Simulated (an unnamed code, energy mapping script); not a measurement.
**CrTe in the zinc-blende structure: exchange couplings from total energies**

How strongly do the moments of CrTe in the zinc-blende structure couple under PBE+U (3.5 eV)? The plan is to run several orders and fit a Heisenberg model.

Method: PBE with U = 3.5 eV on Cr d, ortho-atomic projectors; plane waves, U on orthogonalised atomic orbitals unless named otherwise, collinear spin, no spin–orbit coupling, in the unnamed code.

## 1. Set-up

Symmetry: F-43m, No. 216, cubic system. The conventional cell has a = 6.347 Å, b = 6.347 Å, c = 6.347 Å, α = 90.00°, β = 90.00°, γ = 90.00°. Nearest to Cr lie 4 Te at 2.75 Å. Te has 4 Cr at 2.75 Å nearest. zincblende prototype, lattice guessed from radii. Farther neighbours and most contacts between anions are not listed.

This cell was built for the study (zincblende prototype, lattice guessed from radii), not taken from an experiment; the compound need not form in this structure.

The cell was relaxed beforehand in the unnamed code under PBE with U = 2.8 eV on Cr d, ortho-atomic projectors, from parallel moments.

A Hubbard U penalises fractional filling of the shell. It raises the cost of virtual hops to the neighbours, so couplings that rest on such hops usually weaken.

## 2. Probe run

One run in the crystal's own cell, under PBE with U = 3.32 eV on Cr d, ortho-atomic projectors, shows which elements keep a moment. Transition or f elements with 0.3 μB or more enter the spin model; moments induced on other atoms do not.

Contents of input.yaml:

```yaml
crystal:
  lattice:
    - [0.0, 3.173620314, 3.173620314]
    - [3.173620314, 0.0, 3.173620314]
    - [3.173620314, 3.173620314, 0.0]
  atoms:
    - { symbol: Cr, position: [0.0, 0.0, 0.0], spin: 3.0 }
    - { symbol: Te, position: [0.25, 0.25, 0.25] }
magnetization:
  spin_polarized: true
kpoints:
  mp_grid: { grid: [7, 7, 7] }
hamiltonian:
  xc: pbe
  hubbard:
    sites: [{ species: Cr, l: d, u_eff: 3.32 }]
    projectors: ortho-atomic
scf:
  occupations: { method: fermi_dirac, width: 0.05 }
output:
  eigenvalues: true
```

Launch:

```bash
> dft run input.yaml --threads 4 --pin off --max-ram 8192MiB --backend cpu --events-out ev --progress --plain --runs-dir out
```

Numbers of over 12 decimals in the logs are rounded to 6 here.

What it wrote:

```text
Engine: dft, aarch64-unknown-linux-gnu
Pseudopotentials: kind: paw
Pseudopotential: Cr, paw, valence charge 14, recommended cutoff 420 eV (normal), Cr.paw
Pseudopotential: Te, paw, valence charge 16, recommended cutoff 420 eV (normal), Te.paw
Functional definition: PBE
  parameter kappa = 0.804
  parameter beta = 0.066725
  exchange = pbe_x(kappa = kappa, mu = beta*pi^2/3)
  correlation = pbe_c(beta = beta)
Crystal: 2 atoms, lattice volume = 63.929 Å³
Basis set: ecut = 420 eV, 1243 PW (Γ)
Bands: 21, of which v1, the nominal top of the filled ones, is band 15 counted from 1 (14 counted from 0)
Symmetry: 24 space group operations
Space group: F-43m (ITA 216), of the structure as read, at distance tolerance 4.0e-5 Å
Magnetic group: BNS 216.74 (UNI 1576), of the structure as read, at distance tolerance 4.0e-5 Å
k-points: 20 of 343 (time reversal used)
Non-local potential: Cr, projectors of the file, l = 0: 3, l = 1: 2, l = 2: 3, l = 3: 1
Non-local potential: Te, projectors of the file, l = 0: 2, l = 1: 2, l = 2: 2, l = 3: 2
PAW form: soft (Blöchl's): semilocal exchange-correlation on the pseudo side does not see the compensation charge
PAW one-centre angular grid: Cr, 590 points (default); XC on 64 Gauss nodes
PAW one-centre angular grid: Te, 590 points (default); XC on 64 Gauss nodes
Initial density: superposition of atomic densities (chi_scale 0.1, normalization cell)
Starting moments: Σ|m| = 3 μB on 1 of 2 sites
Initial wavefunctions: pseudopotential atomic-orbital guess
Functional: x = pbe(κ = 0.804, μ = 0.219515), c = pbe(β = 0.066725)
SCF iter   1: F=—  HF=-10355.849481 eV  |F-HF|=—  |Δ(HF+E_count)|=         —  Δρ=4.34e-2 (↑2.39e-2 ↓4.34e-2)  dr2=2.86e0  dr2_m=2.41e-1  M=4.000 μB ∫|m|=4.197 μB  β_m=1.00  ethr=3.10e-3  ⟨swp⟩=5.8  Hψ=4052  notcnv=0
preconditioner: auto → Kerker (q_TF=auto, 2.405 Å⁻¹)  [metal: Δε(μ)=0.083 eV  Ē_g=7.927 eV  σ=0.050 eV  W_gap=0.39  n_scr=14 (ndim 8)  ℏωp=16.1 eV  f_vac=0.051  D(μ)=1.65/eV (n_scr^D=14)]
spin=Collinear: Kerker preconditioning applied to the charge; magnetization (m = ρ↑ − ρ↓) channel mixes plain (no charge-response kernel on spin).
SCF iter   2: F=—  HF=-10355.961116 eV  |F-HF|=—  |Δ(HF+E_count)|=   1.12e-1  Δρ=2.06e-2 (↑9.30e-3 ↓2.06e-2)  dr2=4.56e-1  dr2_m=8.27e-2  M=4.000 μB ∫|m|=4.542 μB  β_m=1.00  ethr=3.10e-3  ⟨swp⟩=2.6  Hψ=1701  notcnv=0  defer=37
SCF iter   3: F=—  HF=-10356.009005 eV  |F-HF|=—  |Δ(HF+E_count)|=   4.79e-2  Δρ=1.03e-2 (↑1.03e-2 ↓7.61e-3)  dr2=7.98e-2  dr2_m=2.46e-2  M=4.000 μB ∫|m|=4.710 μB  β_m=1.00  ethr=1.52e-3  ⟨swp⟩=2.0  Hψ=1159  notcnv=0  defer=38
[...]
SCF iter  15: F=—  HF=-10356.265715 eV  |F-HF|=—  |Δ(HF+E_count)|=   7.89e-7  Δρ=3.08e-5 (↑3.08e-5 ↓1.19e-5)  dr2=8.42e-7  dr2_m=2.05e-7  M=4.000 μB ∫|m|=4.843 μB  β_m=0.69  ethr=3.67e-9  ⟨swp⟩=2.0  Hψ=1379  notcnv=0  defer=38
SCF iter  16: F=—  HF=-10356.265715 eV  |F-HF|=—  |Δ(HF+E_count)|=   9.71e-9  Δρ=1.22e-5 (↑1.22e-5 ↓6.35e-6)  dr2=1.08e-7  dr2_m=1.45e-8  M=4.000 μB ∫|m|=4.843 μB  β_m=0.83  ethr=2.81e-9  ⟨swp⟩=2.0  Hψ=1164  notcnv=0  defer=38
iter 17 met the thresholds in force, and the SCF goes on: an eigenvalue changes by 0.65 meV, over its tolerance of 0.50 meV (output.eigenvalues, Limitations)
SCF iter  17: F=-10356.265715 eV  HF=-10356.265715 eV  |F-HF|=7.59e-9  |Δ(HF+E_count)|=   3.35e-8  Δρ=5.12e-6 (↑5.12e-6 ↓2.60e-6)  dr2=2.53e-8  dr2_m=1.88e-9  M=4.000 μB ∫|m|=4.843 μB  β_m=0.91  ethr=3.33e-10  ⟨swp⟩=5.2  Hψ=2321  notcnv=0
SCF iter  18: F=-10356.265715 eV  HF=-10356.265715 eV  |F-HF|=5.09e-10  |Δ(HF+E_count)|=   3.71e-9  Δρ=9.86e-7 (↑9.86e-7 ↓5.53e-7)  dr2=2.65e-9  dr2_m=1.03e-10  M=4.000 μB ∫|m|=4.843 μB  ethr=8.43e-11  ⟨swp⟩=1.0  Hψ=2383  notcnv=0
SCF 1 converged in 18 iterations: F = -10356.265715 eV  dr2 = 2.65e-9
[...]
SCF converged after 18 iterations
an eigenvalue changed by more than its tolerance at an iteration that met the thresholds in force, so the SCF went on 1 time: the last check found none over its tolerance
Magnetization: 4.0000 μB (17.0000 up, 13.0000 down)
Absolute magnetization: 4.8469 μB (∫|ρ↑−ρ↓|, with the PAW one-centre terms)
Spin contamination: 0.3437 ħ² per cell (⟨S²⟩ above its minimum at these occupations)
Per-site moments (μB) at R_I (Å): [(3.915547, 1.133730), (-0.295851, 1.133730)]
Free energy (F): -10356.265715 eV
Harris-Foulkes:  -10356.265715 eV  (|F-HF|=5.09e-10)
Internal energy: -10356.254477 eV  (E = F + TS)
E sigma→0 (E₀):  -10356.260096 eV
Entropy (-TS):   -0.011238 eV (-5.619 meV/atom)
Fermi energy:    6.628450 eV
--- Per-component energies (eV) ---
  E_band       = -593.802486
  E_kinetic    = 521.877111
  E_local      = -3566.727750  (includes V_loc(G=0)·N_el)
  E_nonlocal   = -222.638781
  E_hartree    = 1794.014677
  E_xc         = -260.800999
  E_vxc        = -277.964019  (∫ρ·V_xc dr)
  E_hubbard    = 0.928591  (on-site DFT+U / exact-exchange correction)
  E_vhub       = -6.200623  (the Hubbard potential's part of the band-sum identity)
  E_paw        = -5864.658724  (= ΣΔE_a)
  E_vpaw       = -630.175423  (= ΣTr[D̂ρ^β])
  E_aug_tail   = 0.000186  (compensation charges beyond the density's cutoff)
  E_ewald      = -2758.248788
  E_smearing   = -0.011238  (= −TS)
  E_closure    = -0.000000  (closes the sum)
  Σ components = -10356.265715   (vs F -10356.265715, Δ=0.00e0)
--- Band table (eV; the first three rows and the last of 40) ---
  k-point 0 ↑: bands = [... 11 lower, 3.4365, 3.4365, 4.4357, 4.4357, 8.3976, 8.3976, 8.3976, 8.7243, ... 2 higher]
  k-point 1 ↑: bands = [... 11 lower, 3.4745, 3.4745, 4.4315, 4.4315, 7.1994, 8.1539, 8.1539, 9.5997, ... 2 higher]
  k-point 2 ↑: bands = [... 11 lower, 3.5375, 3.5375, 4.4696, 4.4696, 5.9162, 7.6680, 7.6680, 9.9443, ... 2 higher]
  k-point 19 ↓: bands = [... 11 lower, 3.9846, 4.7775, 9.7422, 10.5342, 10.9282, 11.2678, 11.6162, 13.0243, ... 2 higher]
Occupation matrices written to <dir>
```

Elapsed: 5.3 s, on 4 threads of Arm Neoverse V1, shared host; peak memory 0.38 GiB.

Reading the cycles: dr2 is the Hartree energy of the density residual (eV), the measure of convergence; HF is the Harris–Foulkes estimate of the energy, which meets the free energy F at convergence.

Spin moment in the sphere by atom:

```tsv
atom	spin moment in the sphere (μB)
Cr1	3.92
Te2	-0.30
```

The run ends ferromagnetic; Cr carries the moments.

## 3. One set of occupation matrices for all orders

A corrected shell can settle in several orbital fillings. One parallel run, with an occupation width a fifth wider than the orders use, therefore is to supply the occupation matrices. All orders start from them.

input.yaml, the sections that differ from step 2:

```yaml
kpoints:
  mp_grid: { grid: [9, 9, 9] }
hamiltonian:
  xc: pbe
  hubbard:
    sites: [{ species: Cr, l: d, u_eff: 3.5 }]
    projectors: ortho-atomic
scf:
  occupations: { method: fermi_dirac, width: 0.06 }
# crystal, magnetization, output: as in step 2
```

What it wrote:

```text
[...]
Crystal: 2 atoms, lattice volume = 63.929 Å³
Basis set: ecut = 420 eV, 1243 PW (Γ)
Bands: 21, of which v1, the nominal top of the filled ones, is band 15 counted from 1 (14 counted from 0)
Symmetry: 24 space group operations
[...]
k-points: 35 of 729 (time reversal used)
[...]
Starting moments: Σ|m| = 3 μB on 1 of 2 sites
[...]
SCF iter   1: F=—  HF=-10355.765089 eV  |F-HF|=—  |Δ(HF+E_count)|=         —  Δρ=4.35e-2 (↑2.35e-2 ↓4.35e-2)  dr2=2.82e0  dr2_m=2.47e-1  M=4.000 μB ∫|m|=4.206 μB  β_m=1.00  ethr=3.10e-3  ⟨swp⟩=5.9  Hψ=7104  notcnv=0
[...]
SCF iter  16: F=-10356.220330 eV  HF=-10356.220330 eV  |F-HF|=4.16e-8  |Δ(HF+E_count)|=   1.58e-8  Δρ=7.68e-6 (↑6.23e-6 ↓7.68e-6)  dr2=6.74e-8  dr2_m=5.16e-9  M=4.000 μB ∫|m|=4.861 μB  ethr=3.33e-10  ⟨swp⟩=4.5  Hψ=4385  notcnv=0
SCF 1 converged in 16 iterations: F = -10356.220330 eV  dr2 = 6.74e-8
[...]
SCF converged after 16 iterations
Magnetization: 4.0000 μB (17.0000 up, 13.0000 down)
Absolute magnetization: 4.8650 μB (∫|ρ↑−ρ↓|, with the PAW one-centre terms)
[...]
Per-site moments (μB) at R_I (Å): [(3.924990, 1.133730), (-0.302146, 1.133730)]
Free energy (F): -10356.220330 eV
[...]
Internal energy: -10356.209115 eV  (E = F + TS)
E sigma→0 (E₀):  -10356.214722 eV
Entropy (-TS):   -0.011216 eV (-5.608 meV/atom)
Fermi energy:    6.645385 eV
[...]
--- Band table (eV; the first three rows and the last of 70) ---
  k-point 0 ↑: bands = [... 11 lower, 3.3932, 3.3932, 4.3577, 4.3577, 8.3843, 8.3843, 8.3843, 8.7250, ... 2 higher]
  k-point 1 ↑: bands = [... 11 lower, 3.4174, 3.4174, 4.3541, 4.3541, 7.4909, 8.2296, 8.2296, 9.4248, ... 2 higher]
  k-point 2 ↑: bands = [... 11 lower, 3.4686, 3.4686, 4.3660, 4.3660, 6.4264, 7.8747, 7.8747, 9.8713, ... 2 higher]
  k-point 34 ↓: bands = [... 11 lower, 4.0826, 4.6849, 9.8180, 10.6301, 11.0858, 11.3091, 11.7241, 13.2789, ... 2 higher]
Occupation matrices written to <dir>
```

Elapsed: 7.1 s, on 4 threads; peak memory 0.42 GiB; 22 s of CPU time.

This step gave:

* final state: ferromagnetic
* electrons in the corrected shells: 4.856 e
* largest moment: 3.925 μB

## 4. Run 1 (parallel; cell A, 4 atoms)

The parallel order is the zero of energy for this cell and mesh.

Contents of input.yaml:

```yaml
crystal:
  lattice:
    - [0.0, -3.173620314, -3.173620314]
    - [-3.173620314, 0.0, -3.173620314]
    - [3.173620314, 3.173620314, -6.347240628]
  atoms:
    - { symbol: Cr, position: [0.5, 0.5, 0.5], spin: 3.0 }
    - { symbol: Cr, position: [0.0, 0.0, 0.0], spin: 3.0 }
    - { symbol: Te, position: [0.125, 0.125, 0.625] }
    - { symbol: Te, position: [0.625, 0.625, 0.125] }
magnetization:
  spin_polarized: true
kpoints:
  mp_grid: { grid: [8, 8, 8] }
hamiltonian:
  xc: pbe
  hubbard:
    sites:
      - { species: Cr, l: d, u_eff: 3.5 }
      - { site: 0, l: d, u_eff: 3.5, starting_ns: [{ spin: up, occupation_matrix: cr1_major }, { spin: down, occupation_matrix: cr1_minor }] }
      - { site: 1, l: d, u_eff: 3.5, starting_ns: [{ spin: up, occupation_matrix: cr1_major }, { spin: down, occupation_matrix: cr1_minor }] }
    projectors: ortho-atomic
    occupation_matrices:
      cr1_major:
        matrix:
          - [0.975, 0.0, 0.0, 0.0, 0.0]
          - [0.0, 0.894, 0.0, 0.0, 0.0]
          - [0.0, 0.0, 0.894, 0.0, 0.0]
          - [0.0, 0.0, 0.0, 0.975, 0.0]
          - [0.0, 0.0, 0.0, 0.0, 0.894]
      cr1_minor:
        matrix:
          - [0.023, 0.0, 0.0, 0.0, 0.0]
          - [0.0, 0.059, 0.0, 0.0, 0.0]
          - [0.0, 0.0, 0.059, 0.0, 0.0]
          - [0.0, 0.0, 0.0, 0.023, 0.0]
          - [0.0, 0.0, 0.0, 0.0, 0.059]
scf:
  occupations: { method: fermi_dirac, width: 0.05 }
output:
  eigenvalues: true
  write_density: true
  write_potential: true
  elf: true
  volumetric_format: npy
```

What it wrote:

```text
[...]
Crystal: 4 atoms, lattice volume = 127.857 Å³
Basis set: ecut = 420 eV, 2467 PW (Γ)
Bands: 40, of which v1, the nominal top of the filled ones, is band 30 counted from 1 (29 counted from 0)
Symmetry: 12 space group operations
[...]
k-points: 65 of 512 (time reversal used)
[...]
Starting moments: Σ|m| = 6 μB on 2 of 4 sites
[...]
SCF iter   1: F=—  HF=-20712.005808 eV  |F-HF|=—  |Δ(HF+E_count)|=         —  Δρ=4.47e-2 (↑2.10e-2 ↓4.47e-2)  dr2=4.99e0  dr2_m=5.95e-1  M=8.000 μB ∫|m|=8.574 μB  β_m=1.00  ethr=3.10e-3  ⟨swp⟩=6.6  Hψ=20485  notcnv=0
[...]
SCF iter  16: F=-20712.430970 eV  HF=-20712.430970 eV  |F-HF|=6.99e-9  |Δ(HF+E_count)|=   1.55e-8  Δρ=7.19e-7 (↑7.19e-7 ↓6.69e-7)  dr2=5.45e-9  dr2_m=3.11e-11  M=8.000 μB ∫|m|=9.724 μB  ethr=1.07e-10  ⟨swp⟩=1.0  Hψ=11988  notcnv=0
SCF 1 converged in 16 iterations: F = -20712.430970 eV  dr2 = 5.45e-9
[...]
SCF converged after 16 iterations
[...]
Magnetization: 8.0000 μB (34.0000 up, 26.0000 down)
Absolute magnetization: 9.7316 μB (∫|ρ↑−ρ↓|, with the PAW one-centre terms)
[...]
Per-site moments (μB) at R_I (Å): [(3.925516, 1.133730), (3.925516, 1.133730), (-0.302481, 1.133730), (-0.302481, 1.133730)]
Free energy (F): -20712.430970 eV
[...]
Internal energy: -20712.411650 eV  (E = F + TS)
E sigma→0 (E₀):  -20712.421310 eV
Entropy (-TS):   -0.019320 eV (-4.830 meV/atom)
Fermi energy:    6.623012 eV
[...]
--- Specified on-site occupations, and those of the state reported ---
  electrons in the specified blocks: 9.7100 specified, 9.7127 found
  site 0 (l=d) ↑: largest change of an orbital's occupation 0.0010; electrons 4.6320 specified, 4.6313 found; spectral distance 0.0017
[...]
site 1 (l=d) ↓: largest change of an orbital's occupation 0.0005; electrons 0.2230 specified, 0.2250 found; spectral distance 0.0009
[...]
--- Band table (eV; the first three rows and the last of 130) ---
  k-point 0 ↑: bands = [... 26 lower, 4.3630, 4.3630, 4.5162, 4.5162, 4.9601, 7.2238, 7.2238, 8.3840, ... 6 higher]
  k-point 1 ↑: bands = [... 26 lower, 4.3614, 4.3614, 4.5006, 4.5006, 5.0451, 7.2665, 7.2665, 7.9517, ... 6 higher]
  k-point 2 ↑: bands = [... 26 lower, 4.3590, 4.3590, 4.4615, 4.4615, 5.2923, 7.3553, 7.3868, 7.3868, ... 6 higher]
  k-point 64 ↓: bands = [... 26 lower, 9.6520, 10.1381, 10.4920, 10.6667, 10.9219, 11.0004, 11.4359, 11.5228, ... 6 higher]
Occupation matrices written to <dir>
```

Elapsed: 44 s, on 4 threads; peak memory 0.81 GiB; 2.8 min of CPU time.

Spin moment in the sphere by atom:

```tsv
atom	spin moment in the sphere (μB)
Cr1	3.93
Cr2	3.93
Te3	-0.30
Te4	-0.30
```

The run ends ferromagnetic.

Spin density in the ac plane at fractional y = 0.000, with atoms of Cr within 0.2 Å of it.

Values in e/Å³, 24 rows by 14 columns, each cell a mean:
```
 3.9  2.6  0.9  0.2  0.1  0.0  0.0  0.0  0.0  0.0  0.1  0.2  0.8  2.3
 1.4  1.2  0.5  0.2  0.1  0.0  0.0  0.0  0.0  0.0  0.0  0.1  0.3  0.8
 0.3  0.3  0.2  0.1  0.1  0.0  0.0  0.0  0.0  0.0  0.0  0.0  0.1  0.2
 0.1  0.1  0.1  0.0  0.0  0.0  0.0  0.0  0.0  0.0  0.0  0.0  0.0  0.0
 0.0  0.0  0.0  0.0  0.0  0.0  0.0  0.0  0.0  0.0  0.0  0.0  0.0  0.0
 0.0  0.0  0.0  0.0  0.0  0.0  0.0  0.0  0.0  0.0  0.0  0.0  0.0  0.0
 0.0  0.0  0.0  0.0  0.0  0.0  0.0  0.0  0.0  0.0  0.0  0.0  0.0  0.0
-0.1  0.0  0.0  0.0  0.0  0.0  0.0  0.0  0.0  0.0  0.0  0.0  0.0  0.0
-0.1  0.0  0.0  0.0  0.0 -0.1  0.0  0.0  0.0  0.0  0.0  0.0  0.0  0.0
 0.0  0.0  0.0  0.0  0.0 -0.1  0.0  0.0  0.0  0.0  0.0  0.0  0.0  0.0
 0.0  0.0  0.0  0.0  0.0  0.0  0.0  0.0  0.0  0.0  0.0  0.0  0.0  0.0
 0.0  0.0  0.0  0.0  0.0  0.0  0.0  0.0  0.0  0.0  0.0  0.0  0.0  0.0
 0.0  0.0  0.0  0.0  0.0  0.0  0.0  0.0  0.0  0.0  0.0  0.0  0.0  0.0
 0.0  0.0  0.0  0.0  0.0  0.0  0.0  0.0  0.0  0.0  0.0  0.0  0.0  0.0
 0.0  0.0  0.0  0.0  0.0  0.0  0.0  0.0  0.0  0.0  0.0  0.0  0.0  0.0
 0.0  0.0  0.0  0.0  0.0  0.0  0.0  0.0  0.0  0.0  0.0  0.0  0.0  0.0
 0.0  0.0  0.0  0.0  0.0  0.0  0.0  0.0  0.0  0.0  0.0  0.0  0.0  0.0
 0.0  0.0  0.0  0.0  0.0  0.0  0.0  0.0  0.0  0.0  0.0  0.0  0.0  0.0
 0.0  0.0  0.0  0.0  0.0  0.0  0.0  0.0  0.0  0.0  0.0  0.0  0.0  0.0
 0.1  0.0  0.0  0.0  0.0  0.0  0.0  0.0  0.0  0.0  0.0  0.1  0.1  0.1
 0.2  0.1  0.0  0.0  0.0  0.0  0.0  0.0  0.0  0.0  0.1  0.1  0.2  0.2
 0.7  0.3  0.1  0.0  0.0  0.0  0.0  0.0  0.0  0.0  0.1  0.2  0.5  0.8
 2.6  1.2  0.3  0.1  0.0  0.0  0.0  0.0  0.0  0.0  0.1  0.3  1.2  2.5
 5.2  2.6  0.7  0.2  0.0  0.0  0.0  0.0  0.0  0.0  0.1  0.3  1.4  4.0
```
Columns run along a (4.5 Å), rows up along c (7.8 Å). Atoms in or near the plane, at fractional coordinates: Cr at (0.00, 0.00).

ELF in the ac plane at fractional y = 0.000, with atoms of Cr within 0.2 Å of it. It is the smooth field of the valence electrons, not physical close to the nuclei.

Ten even steps from '0' (0.02) to '9' (0.93), each cell a mean:
```
98511344431158
66411222221125
22111110011111
33332100000123
66665310000246
66666631001366
54445652001466
43124564101466
53113565200366
54223566310256
65445566310146
66666665310024
45666664210012
12444432100000
00111110000000
00000000000000
00000000000000
00011111000000
11123333211111
11234555321111
11245666531111
42135666641245
86224666641268
98412566541279
```
Columns run along a (4.5 Å), rows up along c (7.8 Å). Atoms in or near the plane, at fractional coordinates: Cr at (0.00, 0.00).

(Part 1 of 2 ends here.)

[Logs and program files are shortened in this print: banners, set-up blocks, solver, clock and traceback lines can be left out without a mark of their own.]

[Logs are printed without paths, hosts, clocks, repeated set-up lines and the standing remarks that a program may print on its own settings, such as how far it seeks lower states.]

[Hosts, paths, dates, database ids (printed as entryN), source tags and the programs' standing remarks are cut or masked in the printed files.]

[Where a cell is said to come from a database of computed structures, the database is the Materials Project.]
